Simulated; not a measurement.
# 1T-BiSeBr monolayer in a perpendicular field, part 2 of 2

What dipole does a perpendicular field induce in the 1T-BiSeBr monolayer, and does the gap follow? A positive field points along +c.

Plane-wave DFT, PBE-D3(BJ), built-in PAW.

So far. Step 2 (Relaxing the slab): The lattice constant a goes from 4.220 to 4.122 Å.

## (3) Single point, field 0

A sawtooth potential applies the field, turning back in the middle of the vacuum. With the dipole correction the typed value is the field outside the slab. The induced dipole is small, so the SCF threshold is tight.

The cell differs from the one that the last finished run ended in (c 37.005 → 21.501 Å).

The input, input.yaml:

```yaml
crystal:
  lattice:
    - [4.1220173356, 0.0, 0.0]
    - [-2.0610086678, 3.5697717275, 0.0]
    - [0.0, 0.0, 21.5013784956]
  atoms:
    - { symbol: Br, position: [0.6666666667, 0.3333333333, 0.4185778136] }
    - { symbol: Bi, position: [0.0, 0.0, 0.508222866] }
    - { symbol: Se, position: [0.3333333333, 0.6666666667, 0.5814221864] }
kpoints:
  mp_grid: { grid: [12, 12, 1] }
  band_path:
    path: [[0, 0, 0], [0.5, 0, 0], [0.33333333, 0.33333333, 0], [0, 0, 0]]
    npoints: 16
hamiltonian:
  xc: pbe
  dispersion: d3bj
scf:
  occupations: { method: fermi_dirac, width: 0.02585 }
  convergence: { dr2_threshold: 1.0e-10 }
efield:
  axis: 3
  dipole_correction: true
  ramp_position: 0.97
  ramp_width: 0.06
  amplitude: 0
output:
  dos: { projected: true, e_range: [-6, 5] }
  write_potential: true
  write_density: true
  volumetric_format: npy
  elf: true
```

The run is started by

```sh
$ dft run input.yaml --threads 2 --pin off --max-ram 3072MiB --backend cpu --events-out ev --progress --plain --runs-dir out
```

Numbers of over 12 decimals in the logs are rounded to 6 here.

The program printed:

```text
[...]
Crystal: 3 atoms, lattice volume = 316.385 Å³
Basis set: ecut = 420 eV, 6119 PW (Γ)
Bands: 23, of which v1, the nominal top of the filled ones, is band 19 counted from 1 (18 counted from 0)
Symmetry: 6 space group operations
[...]
k-points: 19 of 144 (time reversal used)
[...]
SCF iter   1: F=—  HF=-20651.218687 eV  |F-HF|=—  |Δ(HF+E_count)|=         —  Δρ=6.96e-4  dr2=2.97e-3  ethr=1.77e-3  p=0.034 e·Å  D=1.94e-2 V/Å  ΔV_dip=-0.42 eV  dr2_dipole=5.17e-4  V_vac-E_F(+/−)=5.31/5.72 eV  ⟨swp⟩=9.7  Hψ=2616  notcnv=0
efield: sawtooth ramp at fractional position 0.9700 (set: `efield.ramp_position`, or a place that a band, a saddle search or an elastic batch's reference lends), width 0.0600; the density the first Hamiltonian is built on has a dipole p = 0.034 e·Å; the dipole correction subtracts the counter field D = 1.94e-2 V/Å, which shifts the + side's vacuum level by -0.42 eV against the − side's; the planar-averaged density in the ramp window peaks in size at 2.6e-6 e/Å³
[...]
SCF iter   2: F=—  HF=-20651.220429 eV  |F-HF|=—  |Δ(HF+E_count)|=   1.74e-3  Δρ=6.18e-4  dr2=5.00e-3  ethr=7.82e-6  p=0.023 e·Å  D=1.32e-2 V/Å  ΔV_dip=-0.28 eV  dr2_dipole=1.11e-3  V_vac-E_F(+/−)=5.35/5.64 eV  ⟨swp⟩=3.0  Hψ=921  notcnv=0
[...]
SCF iter  10: F=-20651.220521 eV  HF=-20651.220521 eV  |F-HF|=4.73e-11  |Δ(HF+E_count)|=  8.11e-10  Δρ=6.32e-8  dr2=2.20e-11  ethr=1.00e-12  p=0.029 e·Å  D=1.68e-2 V/Å  ΔV_dip=-0.36 eV  dr2_dipole=5.20e-13  V_vac-E_F(+/−)=5.30/5.66 eV  ⟨swp⟩=4.2  Hψ=1296  notcnv=0
SCF 1 converged in 10 iterations: F = -20651.220521 eV  dr2 = 2.20e-11
[...]
NSCF: frozen V_eff on 49 k-points
efield: sawtooth ramp at fractional position 0.9700 (kept from the solve that this one continues, or follows in the run), width 0.0600; the density the first Hamiltonian is built on has a dipole p = 0.029 e·Å; the dipole correction subtracts the counter field D = 1.68e-2 V/Å, which shifts the + side's vacuum level by -0.36 eV against the − side's; the planar-averaged density in the ramp window peaks in size at 1.9e-6 e/Å³
WARN: The output density's exchange-correlation potential varies sharply where the density is thin. Do not read a vacuum level from v_tot or v_xc, or from such a field of the output density. On a cell that repeats whose density bears no net charge and no dipole along the vacuum's axis use v_es (v_loc + v_h of the components); under efield.dipole_correction with no amplitude use v_es + v_field, which holds any externa [...]
SCF converged after 10 iterations
Free energy (F): -20651.220521 eV
[...]
Internal energy: -20651.220521 eV  (E = F + TS)
E sigma→0 (E₀):  -20651.220521 eV
Fermi energy:    -1.868579 eV
Dipole field:    D = 0.016756 V/Å  (p = 0.029298 e·Å, saw-weighted, corrected)
Work function:   Φ+ = 5.2950 eV   Φ− = 5.6553 eV
Levels:          The Fermi level and band energies are counted from a zero that moves with the ramp; work functions are not
[...]
--- Band table (eV; the first three rows and the last of 19) ---
  k-point 0: bands = [... 15 lower, -4.0719, -3.3960, -3.3960, -3.0929, -1.0670, 0.2131, 0.2131, 2.9441]
  k-point 1: bands = [... 15 lower, -4.1678, -3.7270, -3.4210, -2.8517, -0.7558, 0.1483, 0.3185, 3.0609]
  k-point 2: bands = [... 15 lower, -4.4049, -3.9967, -3.4887, -2.7540, -0.4186, 0.4082, 0.5660, 3.2827]
  k-point 18: bands = [... 15 lower, -5.8666, -4.1721, -3.9491, -3.1585, 0.5992, 1.0153, 1.6463, 4.9698]
```

Run time: 14 s. Hardware: 2 threads of Intel Xeon Platinum 8259CL at 2.50GHz (Skylake/Cascade Lake), shared host; peak memory 0.65 GiB.

The column dr2 measures how far the density is from self-consistency, as an energy; F and HF (Harris–Foulkes) agree once it is small.

This step gave:

```yaml
gap_on_the_k_mesh: 1.663 eV
dipole_along_the_normal: 0.02930 e·Å
gap_along_the_path: 1.654 eV
smallest_direct_gap_along_the_path: 2.015 eV
step_between_the_vacuum_levels: -0.3603 eV
ionisation_energy_upper_face: 6.148 eV
electron_affinity_upper_face: 4.493 eV
ionisation_energy_lower_face: 6.508 eV
gap_the_smaller_of_path_and_mesh: 1.654 eV
```

Running mean over a fixed 2.5 Å (it still follows the layers) of the planar mean; the ramp of the sawtooth is left out. Electron's electrostatic potential energy less the Fermi level against z:

| z (Å) | electron's electrostatic potential energy less the Fermi level (eV) |
| --- | --- |
| 2.99 | 5.66 |
| 3.43 | 5.66 |
| 3.88 | 5.66 |
| 4.18 | 5.66 |
| 4.63 | 5.66 |
| 5.08 | 5.65 |
| 5.52 | 5.65 |
| 5.97 | 5.64 |
| 6.27 | 5.61 |
| 6.72 | 5.47 |
| 7.17 | 4.86 |
| 7.62 | 3.15 |
| 8.06 | 1.03 |
| 8.51 | -0.471 |
| 8.81 | -1.21 |
| 9.26 | -2.97 |
| 9.71 | -5.43 |
| 10.15 | -6.68 |
| 10.60 | -6.54 |
| 10.90 | -6.50 |
| 11.35 | -6.72 |
| 11.80 | -5.98 |
| 12.24 | -3.61 |
| 12.69 | -0.894 |
| 12.99 | 0.423 |
| 13.44 | 2.00 |
| 13.89 | 3.32 |
| 14.33 | 4.42 |
| 14.78 | 5.06 |
| 15.23 | 5.23 |
| 15.53 | 5.27 |
| 15.98 | 5.29 |
| 16.42 | 5.29 |
| 16.87 | 5.29 |
| 17.32 | 5.29 |
| 17.62 | 5.29 |
| 18.07 | 5.30 |
| 18.52 | 5.30 |

The density of states has structure finer than the step of the table below, so its rows give means over 0.25 eV, whole bins alone (the curve runs from -6 to 2.79 eV). Peaks (eV: height): -2.330: 9.36, -2.140: 10.0, -2.060: 11.2, -1.950: 12.5, -1.290: 4.57, -0.900: 4.55, 2.680: 7.28.

Density of states against energy, zero at the Fermi level of the run, which the smearing sets inside the gap; means over each step:

| energy (eV) | density of states (states/eV a cell) |
| --- | --- |
| -5.00 | 0 |
| -4.75 | 1.63 |
| -4.50 | 2.46 |
| -4.25 | 1.82 |
| -4.00 | 2.27 |
| -3.75 | 2.63 |
| -3.50 | 3.83 |
| -3.25 | 3.52 |
| -3.00 | 2.24 |
| -2.75 | 1.79 |
| -2.50 | 1.55 |
| -2.25 | 6.21 |
| -2.00 | 7.27 |
| -1.75 | 2.80 |
| -1.50 | 2.10 |
| -1.25 | 3.04 |
| -1.00 | 2.62 |
| -0.75 | 0.182 |
| -0.50 | 0 |
| -0.25 | 0 |
| 0.00 | 0 |
| 0.25 | 0 |
| 0.50 | 0 |
| 0.75 | 0.00998 |
| 1.00 | 0.168 |
| 1.25 | 0.317 |
| 1.50 | 0.819 |
| 1.75 | 2.36 |
| 2.00 | 2.23 |
| 2.25 | 2.80 |
| 2.50 | 2.61 |

Projected DOS per atom over height of the atomic layer and energy from the Fermi level. Layers: Br Bi Se from below.

Ten even steps from '_' (0.00 states/eV) to '@' (3.12 states/eV), each cell a mean:
```
..##--
__++::
__==..
__..__
______
______
______
______
______
....==
::..==
++__**
@@__%%
--__..
==....
**--::
--::..
::::..
::::::
______
______
______
```
Columns: height of the atomic layer (Å) from 9 to 12.5 (not evenly spaced); rows upwards: energy from the Fermi level (eV) from -5.96 to 2.77.

Electronic bands along the path, in eV, zero at the Fermi level of the run, which the smearing sets inside the gap:

| point | band 16 | band 17 | band 18 | band 19 | band 20 | band 21 | band 22 | band 23 |
| --- | --- | --- | --- | --- | --- | --- | --- | --- |
| Γ | -2.20 | -1.53 | -1.53 | -1.22 | 0.80 | 2.08 | 2.08 | 4.81 |
| halfway | -2.82 | -2.15 | -1.71 | -1.10 | 1.58 | 2.69 | 2.81 | 5.35 |
| M | -3.28 | -2.20 | -1.88 | -1.68 | 1.73 | 2.97 | 3.10 | 4.99 |
| halfway | -3.54 | -2.24 | -2.09 | -1.36 | 2.39 | 2.66 | 3.26 | 5.59 |
| K | -4.00 | -2.30 | -2.08 | -1.29 | 2.47 | 2.88 | 3.51 | 6.84 |
| halfway | -2.80 | -2.20 | -1.96 | -0.97 | 2.11 | 2.38 | 2.95 | 5.59 |
| Γ | -2.20 | -1.53 | -1.53 | -1.22 | 0.80 | 2.08 | 2.08 | 4.81 |

The electronic bands as a text plot (rows in eV, shown from -4.8 to 4.8 only):

```
    4.6 |+                                                      +
    4.2 |
    3.8 |
    3.4 |                         ++++++++++++++
    3.0 |          +++++++++++++++     ++++++   +++++++
    2.6 |       +++++            +++++++++++++++++++   +++++
    2.2 |+++++++                 +++            ++++++++++  +++++
    1.8 |           +++++++++++++                     +++++++
    1.4 |    +++++++                                      +++
    1.0 |++++                                                ++++
    0.6 |
    0.2 |
   -0.2 |
   -0.6 |
   -1.0 | **********                           *****************
   -1.4 |*******    ******     ****************             *****
   -1.8 |  **   *****************            *******************
   -2.2 |**************************************  ******     *****
   -2.6 |***********                           **   *************
   -3.0 |   *** **********                       ***     ****
   -3.4 |      **    ****************        ****     ****
   -3.8 |        ***            *************      ****
   -4.2 |           **               ***************
   -4.6 |             *************************
         Γ                   M           K                      Γ
```

Valence density in the ca plane at fractional y = 0.000, with atoms of Bi within 0.2 Å of it. It is the smooth field of the valence electrons, not physical close to the nuclei.

Values in e/Å³, 6 rows by 16 columns, each cell a mean:
```
0.0 0.0 0.0 0.0 0.0 0.0 0.0 0.1 2.1 3.6 0.2 0.0 0.0 0.0 0.0 0.0
0.0 0.0 0.0 0.0 0.0 0.0 0.1 0.1 0.3 0.5 0.2 0.1 0.0 0.0 0.0 0.0
0.0 0.0 0.0 0.0 0.0 0.0 0.1 0.2 0.1 0.1 0.2 0.1 0.0 0.0 0.0 0.0
0.0 0.0 0.0 0.0 0.0 0.0 0.1 0.2 0.1 0.1 0.2 0.1 0.0 0.0 0.0 0.0
0.0 0.0 0.0 0.0 0.0 0.0 0.0 0.1 0.6 1.0 0.2 0.0 0.0 0.0 0.0 0.0
0.0 0.0 0.0 0.0 0.0 0.0 0.0 0.1 2.8 4.7 0.3 0.0 0.0 0.0 0.0 0.0
```
Columns run along c (16.0 Å, from fractional 0.09 to 0.84 of the cell), rows up along a (4.1 Å). Atoms in or near the plane, at fractional coordinates: Bi at (0.51, 0.00).

ELF in the ca plane at fractional y = 0.000, with atoms of Bi within 0.2 Å of it. It is the smooth field of the valence electrons, not physical close to the nuclei.

Ten even steps from '0' (0.00) to '9' (0.79), each cell a mean:
```
00000000000000000000135411353100000000000000
00000000000000000001124554543211000000000000
00000000000000001244322454434443210000000000
00000000000000013678752223356776421000000000
00000000000000125799974111368888642000000000
00000000000000135899984101468888742000000000
00000000000000024789863112357887531000000000
00000000000000012466532344345665310000000000
00000000000000000122123555433322100000000000
00000000000000000000135532443110000000000000
00000000000000000000145413253100000000000000
```
Columns run along c (16.0 Å, from fractional 0.09 to 0.84 of the cell), rows up along a (4.1 Å). Atoms in or near the plane, at fractional coordinates: Bi at (0.51, 0.00).

Electrostatic potential energy in the ca plane at fractional y = 0.000, with atoms of Bi within 0.2 Å of it. With pseudopotentials it is smooth inside the atoms' cores, unlike the true potential.

Ten even steps from '0' (-39 eV) to '9' (4 eV), each cell a mean:
```
99999999999999999999984000027899999999999999
99999999999999999999986300158999999999999999
99999999999999999999998755678999999999999999
99999999999999999999999888888999999999999999
99999999999999999998899999998889999999999999
99999999999999999998899999998889999999999999
99999999999999999999999988888899999999999999
99999999999999999999998877788999999999999999
99999999999999999999987521468999999999999999
99999999999999999999985100037899999999999999
99999999999999999999984000016899999999999999
```
Columns run along c (16.0 Å, from fractional 0.09 to 0.84 of the cell; values clipped at the 3rd and 97th percentile), rows up along a (4.1 Å). Atoms in or near the plane, at fractional coordinates: Bi at (0.51, 0.00).

The gap is 1.65 eV, with the valence edge 6.15 eV and the conduction edge 4.49 eV under the upper vacuum level. Spin-orbit coupling, left out in this run, matters for the bands of elements this heavy.

## (4) Single point, field 0.1 V/Å

input.yaml: that of step 3 with these lines changed.

```diff
@@ -25,5 +25,4 @@
   ramp_width: 0.06
-  amplitude: 0
+  amplitude: 0.1
 output:
-  dos: { projected: true, e_range: [-6, 5] }
   write_potential: true
@@ -31,2 +30 @@
   volumetric_format: npy
-  elf: true
```

The program printed:

```text
[...]
Crystal: 3 atoms, lattice volume = 316.385 Å³
Basis set: ecut = 420 eV, 6119 PW (Γ)
Bands: 23, of which v1, the nominal top of the filled ones, is band 19 counted from 1 (18 counted from 0)
Symmetry: 6 space group operations
[...]
k-points: 19 of 144 (time reversal used)
[...]
--- Band table (eV; the first three rows and the last of 19) ---
  k-point 0: bands = [... 15 lower, -4.0757, -3.3849, -3.3849, -3.0714, -1.0622, 0.2223, 0.2223, 2.9948]
  k-point 1: bands = [... 15 lower, -4.1701, -3.7156, -3.4114, -2.8365, -0.7493, 0.1573, 0.3278, 3.1242]
  k-point 2: bands = [... 15 lower, -4.4046, -3.9871, -3.4818, -2.7425, -0.4100, 0.4173, 0.5753, 3.3552]
  k-point 18: bands = [... 15 lower, -5.8643, -4.1741, -3.9404, -3.1534, 0.6091, 1.0271, 1.6555, 5.0110]
[key lines of the parts left out:]
SCF converged after 12 iterations
Free energy (F): -20651.225607 eV
Fermi energy:    -1.860299 eV
Dipole field:    D = 0.041418 V/Å  (p = 0.072418 e·Å, saw-weighted, corrected)
```

Wall time 14 s (2 threads); peak memory 0.61 GiB.

The dipole is 0.0724 e·Å, 0.0431 e·Å from its value without field, and the gap 1.648 eV.

## (5) Single point, field -0.1 V/Å

input.yaml: that of step 4 with these lines changed.

```diff
@@ -25,3 +25,3 @@
   ramp_width: 0.06
-  amplitude: 0.1
+  amplitude: -0.1
 output:
```

The program printed:

```text
[...]
Crystal: 3 atoms, lattice volume = 316.385 Å³
Basis set: ecut = 420 eV, 6119 PW (Γ)
Bands: 23, of which v1, the nominal top of the filled ones, is band 19 counted from 1 (18 counted from 0)
Symmetry: 6 space group operations
[...]
k-points: 19 of 144 (time reversal used)
[...]
--- Band table (eV; the first three rows and the last of 19) ---
  k-point 0: bands = [... 15 lower, -4.0692, -3.4077, -3.4077, -3.1152, -1.0727, 0.2030, 0.2030, 2.7000]
  k-point 1: bands = [... 15 lower, -4.1666, -3.7390, -3.4312, -2.8678, -0.7631, 0.1383, 0.3085, 2.8011]
  k-point 2: bands = [... 15 lower, -4.4062, -4.0070, -3.4963, -2.7663, -0.4283, 0.3980, 0.5558, 3.0355]
  k-point 18: bands = [... 15 lower, -5.8698, -4.1709, -3.9585, -3.1645, 0.5885, 1.0026, 1.6363, 4.9201]
[key lines of the parts left out:]
SCF converged after 12 iterations
Free energy (F): -20651.219748 eV
Fermi energy:    -1.877671 eV
Dipole field:    D = -0.007921 V/Å  (p = -0.013850 e·Å, saw-weighted, corrected)
```

Elapsed: 14 s, on 2 threads; peak memory 0.61 GiB.

The dipole is -0.0139 e·Å, -0.0431 e·Å from its value without field, and the gap 1.661 eV.

## (6) Response, atoms held

This step: plane-wave DFT, PBE-D3(BJ), built-in PAW; response to a field along the normal, atoms held.

The dipoles give the slope, and the difference of two potentials shows where the field is screened.

Numbers from this step:

- equivalent conductor thickness p/(ε₀AE): 5.304 Å
- distance between the outer atoms: 3.501 Å

Table of dipole of the cell by applied field:

| applied field (V/Å) | dipole of the cell (e·Å) |
| --- | --- |
| -0.1000 | -0.0139 |
| 0.0000 | 0.0293 |
| 0.1000 | 0.0724 |

Local field over the applied field, running mean. From the potentials at -0.1 and 0.1 V/Å; running mean over 2.5 Å. Table of local field over applied field by z:

z (Å), local field over applied field and a bar:
```
      4.5      0.999 ##############################
      5.0      0.998 ##############################
      5.5      0.993 ##############################
      6.0      0.979 #############################
      6.5      0.939 ############################
      7.0      0.850 #########################
      7.5      0.707 #####################
      8.0      0.539 ###############
      8.5      0.370 ##########
      9.0      0.226 ######
      9.5      0.134 ###
     10.0      0.089 #
     10.5      0.061 
     11.0      0.049 
     11.5      0.050 
     12.0      0.079 #
     12.5      0.165 ####
     13.0      0.315 ########
     13.5      0.492 ##############
     14.0      0.666 ###################
     14.5      0.818 ########################
     15.0      0.919 ###########################
     15.5      0.969 #############################
     16.0      0.989 ##############################
     16.5      0.996 ##############################
     17.0      0.999 ##############################
```

Electrons, planar mean, per unit field. The induced electron density by z:

| z (Å) | induced electron density (e/Å³ per V/Å) |
| --- | --- |
| 4.5 | 2.0e-6 |
| 5.0 | 7.5e-6 |
| 5.5 | 2.6e-5 |
| 6.0 | 9.0e-5 |
| 6.5 | 2.9e-4 |
| 7.0 | 8.2e-4 |
| 7.5 | 0.00204 |
| 8.0 | 0.00343 |
| 8.5 | 0.00234 |
| 9.0 | 8.8e-4 |
| 9.5 | 3.8e-4 |
| 10.0 | -2.8e-4 |
| 10.5 | 3.6e-5 |
| 11.0 | 7.7e-4 |
| 11.5 | 3.7e-4 |
| 12.0 | -6.9e-4 |
| 12.5 | -0.00100 |
| 13.0 | -0.00216 |
| 13.5 | -0.00338 |
| 14.0 | -0.00230 |
| 14.5 | -0.00104 |
| 15.0 | -4.1e-4 |
| 15.5 | -1.4e-4 |
| 16.0 | -4.8e-5 |
| 16.5 | -1.5e-5 |
| 17.0 | -4.7e-6 |

The smaller of the gaps on the path and on the k-mesh, counted as 0 under 0.03 eV. Gap against applied field:

| applied field (V/Å) | gap (eV) |
| --- | --- |
| -0.1000 | 1.66 |
| 0.0000 | 1.65 |
| 0.1000 | 1.65 |

By hand: between -0.1 and 0.1 V/Å the dipole changes by 0.08627 e·Å, a slope of 0.4313 e·Å²/V. A perfect conductor of thickness t has p = ε₀AEt, so t = 180.95 × 0.4313 / 14.715 = 5.30 Å (e/ε₀ = 180.95 V·Å, A in Å²).

The induced dipole is that of a conductor 5.30 Å thick.

## (7) Results

- gap without field: 1.65 eV
- ionisation energy, upper face: 6.15 eV
- electron affinity, upper face: 4.49 eV
- step between the vacuum levels: -0.360 eV
- equivalent conductor thickness, atoms held: 5.30 Å

**Reading.** The induced dipole equals that of a perfect conductor 5.30 Å thick, while the outer atoms lie 3.50 Å apart; an out-of-plane ε follows only once a thickness t is chosen, by 1 − 1/ε = 5.30 Å / t. The two faces differ: the vacuum level above lies 0.36 eV lower than the one below. The gap stays within 0.01 eV of 1.65 eV over the fields run, up to 0.1 V/Å in size. Semilocal functionals give gaps that are too small, and excitons are not included. Spin-orbit coupling is left out, which matters for the bands of elements this heavy.

[Logs are printed without paths, hosts, clocks, repeated set-up lines and the standing remarks that a program may print on its own settings, such as how far it seeks lower states.]

[Hosts, paths, dates, database ids (printed as entryN), source tags and the programs' standing remarks are cut or masked in the printed files.]

[Maps of the electrostatic potential energy from the program leave out the sawtooth potential of an applied field or a dipole correction, so their vacuum need not be flat; planar profiles and work functions include it.]

[The density of states shown here was stored with 400 of the rows of the run's finer table, so its peaks can read low, often by over a quarter, or be missed, and its means over a window can be off by a tenth or more.]
